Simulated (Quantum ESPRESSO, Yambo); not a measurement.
# Excitons of HfS2 (1T monolayer): kernels and approximations, part 4 of 4

Wanted: excitons and ε₂ of HfS2 (1T monolayer), with cost.

Quantum ESPRESSO 7.5 and Yambo 5.3.0; PBE and many-body steps on it, plane waves. Known limits of the many-body steps: not at the basis limit; no spin-orbit coupling; bindings not settled in the k mesh.

So far. Step 18 (k mesh (12×12×1)): The lowest state lies at 3.167 eV, 0.822 eV under the direct gap. Step 19 (Empty states on the mesh, 15×15×1 mesh, 44 bands): On this mesh the gap is 1.340 eV.

## Step 21: k mesh (15×15×1)

This step: Bethe-Salpeter equation on PBE with a scissors shift, plane waves, norm-conserving pseudopotentials.

bse12.in reads:

```
optics
bss
bse
em1s
dipoles
rim_cut
rim_w
RandQpts= 3000000
RandGvec= 100 RL
CUTGeo= "slab z"
RandGvecW= 9 RL
Chimod= "HARTREE"
BSKmod= "SEX"
BSEmod= "resonant"
BSSmod= "d"
BSENGexx= 30 Ry
BSENGBlk= 4 Ry
% BSEQptR
 1 | 1 |
%
% BSEBands
 10 | 15 |
%
% BEnRange
 0 | 7 | eV
%
% BDmRange
 0.1 | 0.1 | eV
%
BEnSteps= 141
% BLongDir
 1 | 0 | 0 |
%
% BndsRnXs
 1 | 44 |
%
NGsBlkXs= 4 Ry
% LongDrXs
 1 | 1 | 0 |
%
% KfnQP_E
 1.888 | 1.0 | 1.0 |
%
WRbsWF
```

On the command line:

```console
$ OMP_NUM_THREADS=1 mpirun -n 8 yambo -F bse12.in -J bse12 -C bse12 > bse12.log
```

What it wrote:

```text
 Yambo, version 5.3.0

 [02] CORE Variables Setup
 =========================

  [... cell, symmetries and grids as in the set-up ...]

  [02.05] Energies & Occupations
  ==============================

  [X] === General ===
  [X] Electronic Temperature                        :  0.000000  0.000000 [eV K]
  [X] Bosonic    Temperature                        :  0.000000  0.000000 [eV K]
  [X] Finite Temperature mode                       : no
  [X] El. density                                   :  0.12998E+24 [cm-3]
[...]
< -Wc [G = 7,G`=0] > 0.304260E-4  0.00000 * < -Wc [G = 8,G`=0] >-0.333656E-5  0.00000
     < -Wc [G = 9,G`=0] >-0.333681E-5  0.00000

    [09.01.05.04] Screened interaction header I/O
    =============================================

    [09.01.05.05] Main kernel loop
    ==============================

    [09.01.05.06] Wave-Function Phases
    ==================================

    [BSE] WF phases found       :  91.35802 [o/o]

   [09.01.06] BSE solver(s) @q1
   ============================

   [SLK-Digonalization]  Pools        :  2
   [SLK-Digonalization]  BLACS grid   :  2  2

   [09.01.07] Diago Solver @q1
   ===========================

 [12] Game Over & Game summary
```

This step gave:

```
transitions in the window                                      : 2025
direct gap of the transition levels                            : 3.989 eV
lowest state                                                   : 3.187 eV
first strong exciton (over a fiftieth of the strongest listed) : 3.187 eV
binding of the lowest state below the direct gap               : 0.8022 eV
```

The lowest state lies at 3.187 eV, 0.802 eV under the direct gap.

The window of bands is narrower than in the first exciton run, so this row is not like for like with it.

## Step 22: The runs together

```tsv
run	mesh	transitions	broadening (eV)	direct gap (eV)	lowest state (eV)	binding (eV)	tallest peak (eV)	height
excitons	6×6×1	1296	0.1	3.989	2.947	1.042	3.20	42.8
levels from G0W0	6×6×1	540	0.1	3.989	2.919	1.071	3.00	49.4
triplet (no exchange term)	6×6×1	540	0.1	3.989	2.927	1.062	-	-
beyond Tamm-Dancoff	6×6×1	540	0.1	3.989	2.948	1.041	3.20	40.4
finite momentum (q 2)	6×6×1	324	0.1	-	2.821	-	6.70	1.79
finite momentum (q 3)	6×6×1	324	0.1	-	2.384	-	-	-
RPA with local fields (no direct term)	6×6×1	1296	0.1	3.989	-	-	4.45	43.9
k mesh (9×9×1)	9×9×1	1215	0.1	3.989	3.085	0.904	3.30	35.6
k mesh (12×12×1)	12×12×1	1296	0.1	3.989	3.167	0.822	3.40	33.0
k mesh (15×15×1)	15×15×1	2025	0.1	3.989	3.187	0.802	3.40	32.4
```

## Step 23: Results

```
excitons                               : lowest state 2.947 eV (not settled in the k mesh)
levels from G0W0                       : lowest state 2.919 eV (not settled in the k mesh)
triplet (no exchange term)             : lowest state 2.927 eV (not settled in the k mesh)
beyond Tamm-Dancoff                    : lowest state 2.948 eV (not settled in the k mesh)
finite momentum (q 2)                  : lowest state 2.821 eV (not settled in the k mesh)
finite momentum (q 3)                  : lowest state 2.384 eV (not settled in the k mesh)
RPA with local fields (no direct term) : tallest peak 4.5 eV
k mesh (9×9×1)                         : lowest state 3.085 eV (not settled in the k mesh)
k mesh (12×12×1)                       : lowest state 3.167 eV (not settled in the k mesh)
k mesh (15×15×1)                       : lowest state 3.187 eV (not settled in the k mesh)
```

In words: On the 6×6×1 mesh the lowest exciton lies at 2.947 eV, 1.042 eV below the direct gap. That state is dark or weak; the first strong one lies at 2.986 eV. Bindings below are those of the lowest state. The binding falls with the mesh: 0.82 eV on 12×12×1 and 0.80 eV on 15×15×1. A line in one over the number of k points through the two densest ends at 0.77 eV, a rough limit. Levels from G0W0, against «excitons (6×6×1)»: the lowest state moves by −0.029 eV (keys changed: BSEBands, BEnRange, BEnSteps, KfnQP_E and the band window). Triplet (no exchange term), against «excitons (6×6×1)»: the lowest state moves by −0.020 eV (keys changed: BSEBands, BSENGexx, BEnRange, BEnSteps and the band window). Triplets are dark. Beyond Tamm-Dancoff, against «excitons (6×6×1)»: the lowest state stays within 0.01 eV (keys changed: BSEBands, BSEmod, BEnRange, BEnSteps and the band window). Finite momentum (q 2), against «excitons (6×6×1)»: the lowest state moves by −0.127 eV (keys changed: BSEBands, BSEQptR, BEnRange, BEnSteps and the band window). Finite momentum (q 3), against «excitons (6×6×1)»: the lowest state moves by −0.563 eV (keys changed: BSEBands, BSEQptR, BEnRange, BEnSteps and the band window). RPA with local fields (no direct term), against «excitons (6×6×1)»: the tallest peak goes from 3.20 eV to 4.45 eV (keys changed: BSKmod, BSSmod and BSHayTrs). k mesh (9×9×1), against «excitons (6×6×1)»: the lowest state moves by +0.138 eV (keys changed: BndsRnXs, NGsBlkXs, BSEBands, BSENGBlk, BEnRange, BEnSteps, the mesh and the band window). k mesh (12×12×1), against «k mesh (9×9×1)»: the lowest state moves by +0.082 eV (keys changed: BSEBands, BEnRange, BEnSteps, the mesh and the band window). k mesh (15×15×1), against «k mesh (12×12×1)»: the lowest state moves by +0.020 eV. A rigid shift treats all transitions alike. In the G0W0 table the openings from the upper filled bands to the empty bands at the same k run from +1.63 to +2.29 eV (median +1.96), where the shift is +1.89 eV, so peaks stand off by such differences. Lines within a few meV of each other can be one level split by numerical noise, or distinct levels. Screening is static and electronic alone, and only transitions inside the band window count. The many-body steps are scalar-relativistic: spin-orbit coupling is not in them.

[Paths, hosts, dates, memory and timing lines, banners, echoed tables and standing remarks are left out of the program output.]

[Logs are printed without paths, hosts, clocks, repeated set-up lines and the standing remarks that a program may print on its own settings, such as how far it seeks lower states.]

[Runs of the session that timed out or met a known fault of the program may be left out.]

[Hosts, paths, dates, database ids (printed as entryN), source tags and the programs' standing remarks are cut or masked in the printed files.]
